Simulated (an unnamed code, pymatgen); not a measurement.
# Simulating diffraction from CrCoO₂

Aim: the powder lines of CrCoO2, from the structure by a short script. The structure is made up (other elements in a known structure type) and was relaxed with DFT (PBEsol) in that symmetry; it need not be stable.

Library: pymatgen 2026.9.24; kinematic powder X-ray diffraction, neutral independent atoms without anomalous dispersion, Lorentz-polarisation factor of an unpolarised beam without monochromator. For the neutron runs: kinematic powder neutron diffraction, constant wavelength, bound coherent scattering lengths of natural elements, Lorentz factor 1/(sin² θ cos θ), nuclear scattering alone.

## Run 1: Cu Kα (mean) X-rays, λ = 1.54184 Å

POSCAR:

```
sample
1.0
    2.8913373700     0.0000000000     0.0000000000
   -1.4456686800     2.5039716100     0.0000000000
    0.0000000000     0.0000000000    17.1506997600
Co Cr O
3 3 6
Direct
0.00000000 0.00000000 0.00000000
0.66666667 0.33333333 0.33333333
0.33333333 0.66666667 0.66666667
0.66666667 0.33333333 0.83333333
0.33333333 0.66666667 0.16666667
0.00000000 0.00000000 0.50000000
0.00000000 0.00000000 0.89323000
0.33333333 0.66666667 0.77343000
0.66666667 0.33333333 0.22657000
0.00000000 0.00000000 0.10677000
0.33333333 0.66666667 0.55990000
0.66666667 0.33333333 0.44010000
```

Contents of run.py:

```python
from pymatgen.analysis.diffraction.xrd import XRDCalculator
from pymatgen.core import Structure

s = Structure.from_file("POSCAR")
print(s.composition.formula, "|", len(s), "sites | density %.3f g/cm^3" % s.density)
calc = XRDCalculator(wavelength="CuKa")
pat = calc.get_pattern(s, two_theta_range=(10, 90))
print("2theta      d       I   hkl x multiplicity")
for tt, d, i, hkls in zip(pat.x, pat.d_hkls, pat.y, pat.hkls):
    if i >= 1:
        print("%7.3f %7.4f %7.2f  " % (tt, d, i) + " ".join("(" + " ".join(map(str, h["hkl"])) + ")x%d" % h["multiplicity"] for h in hkls))
```

```console
$ python run.py
```

```text
Cr3 Co3 O6 | 12 sites | density 5.734 g/cm^3
2theta      d       I   hkl x multiplicity
 15.500  5.7169    1.41  (0 0 0 3)x2
 31.293  2.8584   32.34  (0 0 0 6)x2
 36.256  2.4777    8.47  (1 0 -1 1)x12
 37.415  2.4036  100.00  (1 0 -1 2)x12
 41.775  2.1623   36.00  (1 0 -1 4)x12
 44.814  2.0224    1.74  (1 0 -1 5)x12
 47.726  1.9056    1.57  (0 0 0 9)x2
 56.509  1.6285   31.75  (1 0 -1 8)x12
 64.452  1.4457   23.60  (2 -1 -1 0)x6
 65.285  1.4292    4.49  (0 0 0 12)x2
 66.026  1.4150   20.98  (1 0 -1 10)x12
 73.394  1.2901   14.90  (2 -1 -1 6)x12
 76.966  1.2389    9.67  (2 0 -2 2)x12
 79.803  1.2018    5.10  (2 0 -2 4)x12
 88.946  1.1004    3.72  (1 0 -1 14)x12
```

Time and hardware: 1.9 s on 4 threads of Intel(R) Xeon(R) Platinum 8488C (Sapphire Rapids) (shared host), peak memory 0.16 GiB.

15 lines are printed; the strongest is 012 at 37.41° (d = 2.404 Å).

## Run 2: neutrons of λ = 1.1545 Å

File run.py:

```python
from pymatgen.analysis.diffraction.neutron import NDCalculator
from pymatgen.core import Lattice, Structure

s = Structure.from_spacegroup(
    "R-3m", Lattice.hexagonal(2.89134, 17.1507),
    ["Co", "Cr", "O"],
    [[0, 0, 0],
     [2/3, 1/3, 0.83333],
     [0, 0, 0.89323]], tol=1e-3)
print(s.composition.formula, "|", len(s), "sites | density %.3f g/cm^3" % s.density)
calc = NDCalculator(wavelength=1.1545)
pat = calc.get_pattern(s, two_theta_range=(2, 75))
from math import pi
print("  2theta        Q        d        I  hkl")
for tt, d, i, hkls in zip(pat.x, pat.d_hkls, pat.y, pat.hkls):
    if i >= 0.5:
        print(f"{tt:8.3f} {2 * pi / d:8.4f} {d:8.4f} {i:8.2f}  " + " ".join("(" + " ".join(map(str, h["hkl"])) + ")x%d" % h["multiplicity"] for h in hkls))
```

```console
$ python run.py
```

```text
Cr3 Co3 O6 | 12 sites | density 5.734 g/cm^3
  2theta        Q        d        I  hkl
  11.590   1.0991   5.7169    56.99  (0 0 0 3)x2
  23.301   2.1981   2.8585     0.59  (0 0 0 6)x2
  26.945   2.5359   2.4777    55.61  (1 0 -1 1)x12
  27.792   2.6141   2.4036    63.73  (1 0 -1 2)x12
  30.968   2.9058   2.1623    12.42  (1 0 -1 4)x12
  33.168   3.1067   2.0224    92.89  (1 0 -1 5)x12
  35.266   3.2972   1.9056    18.13  (0 0 0 9)x2
  38.492   3.5879   1.7512     0.81  (1 0 -1 7)x12
  41.522   3.8583   1.6285    68.85  (1 0 -1 8)x12
  47.068   4.3462   1.4457   100.00  (2 -1 -1 0)x6
  47.643   4.3962   1.4292     1.55  (0 0 0 12)x2
  48.153   4.4405   1.4150    85.30  (1 0 -1 10)x12
  48.644   4.4830   1.4016    22.44  (2 -1 -1 3)x12
  51.716   4.7472   1.3235     4.70  (1 0 -1 11)x12
  53.161   4.8704   1.2901     0.80  (2 -1 -1 6)x12
  55.070   5.0319   1.2487    15.49  (2 0 -2 1)x12
  55.544   5.0718   1.2389    18.58  (2 0 -2 2)x12
  57.413   5.2281   1.2018     4.22  (2 0 -2 4)x12
  58.789   5.3424   1.1761    34.55  (2 0 -2 5)x12
  59.282   5.3832   1.1672    21.85  (1 0 -1 13)x12
  60.158   5.4553   1.1517    43.75  (2 -1 -1 9)x12
  60.644   5.4953   1.1434     7.72  (0 0 0 15)x2
  63.279   5.7098   1.1004     5.95  (1 0 -1 14)x12
  64.543   5.8117   1.0811    33.56  (2 0 -2 8)x12
  69.214   6.1819   1.0164     5.22  (2 -1 -1 12)x12
  69.619   6.2135   1.0112    48.45  (2 0 -2 10)x12
  71.718   6.3761   0.9854     1.63  (1 0 -1 16)x12
  72.501   6.4363   0.9762     2.85  (2 0 -2 11)x12
  74.578   6.5943   0.9528    14.21  (0 0 0 18)x2
```

It took 1.3 s on 4 threads of Intel(R) Xeon(R) Platinum 8488C (Sapphire Rapids), with other jobs on the host, peak memory 0.16 GiB.

29 lines are printed; the strongest is 110 at 47.07° (d = 1.446 Å).

## Run 3: X-rays of λ = 0.4592 Å

File run.py:

```python
from pymatgen.analysis.diffraction.xrd import XRDCalculator
from pymatgen.core import Structure

s = Structure.from_file("POSCAR")
print(s.composition.formula, "|", len(s), "sites | density %.3f g/cm^3" % s.density)
calc = XRDCalculator(wavelength=0.4592)
pat = calc.get_pattern(s, two_theta_range=(0, 30))
from math import pi
print("  2theta        Q        d        I  hkl")
for tt, d, i, hkls in zip(pat.x, pat.d_hkls, pat.y, pat.hkls):
    if i >= 2:
        print(f"{tt:8.3f} {2 * pi / d:8.4f} {d:8.4f} {i:8.2f}  " + " ".join("(" + " ".join(map(str, h["hkl"])) + ")x%d" % h["multiplicity"] for h in hkls))
```

```console
$ python run.py
```

```text
Cr3 Co3 O6 | 12 sites | density 5.734 g/cm^3
  2theta        Q        d        I  hkl
   9.214   2.1981   2.8584    31.11  (0 0 0 6)x2
  10.634   2.5359   2.4777     8.40  (1 0 -1 1)x12
  10.963   2.6141   2.4036   100.00  (1 0 -1 2)x12
  12.191   2.9058   2.1623    37.10  (1 0 -1 4)x12
  16.210   3.8583   1.6285    36.33  (1 0 -1 8)x12
  18.277   4.3462   1.4457    28.30  (2 -1 -1 0)x6
  18.489   4.3962   1.4292     5.40  (0 0 0 12)x2
  18.677   4.4405   1.4150    25.35  (1 0 -1 10)x12
  20.504   4.8704   1.2901    18.39  (2 -1 -1 6)x12
  21.361   5.0718   1.2389    11.95  (2 0 -2 2)x12
  22.028   5.2281   1.2018     6.27  (2 0 -2 4)x12
  24.086   5.7098   1.1004     4.34  (1 0 -1 14)x12
  24.523   5.8117   1.0811     8.32  (2 0 -2 8)x12
  26.112   6.1819   1.0164     9.45  (2 -1 -1 12)x12
  26.247   6.2135   1.0112     7.12  (2 0 -2 10)x12
  26.947   6.3761   0.9854     4.06  (1 0 -1 16)x12
  28.254   6.6793   0.9407     8.23  (3 -1 -2 2)x24
  28.770   6.7988   0.9242     4.63  (3 -1 -2 4)x24
```

Run time: 1.4 s on 4 threads of Intel(R) Xeon(R) Platinum 8488C (Sapphire Rapids), with other jobs on the host, peak memory 0.23 GiB.

18 lines are printed; the strongest is 012 at 10.96° (d = 2.404 Å).

**Reading.** The cell of run 1 is trigonal, R-3m. All indices obey -h+k+l=3n, so the lattice is rhombohedrally centred (R). The space group sets no further condition on zones or rows. Absences alone leave R3, R-3, R32, R3m and R-3m; intensities must choose among them. pymatgen writes hexagonal indices with four numbers and prints one member of each family of equal d, which need not be the member that the centring allows; its multiplicities count absent members too.

[Logs are printed without paths, hosts, clocks, repeated set-up lines and the standing remarks that a program may print on its own settings, such as how far it seeks lower states.]

[A formula made up here can match a known compound.]
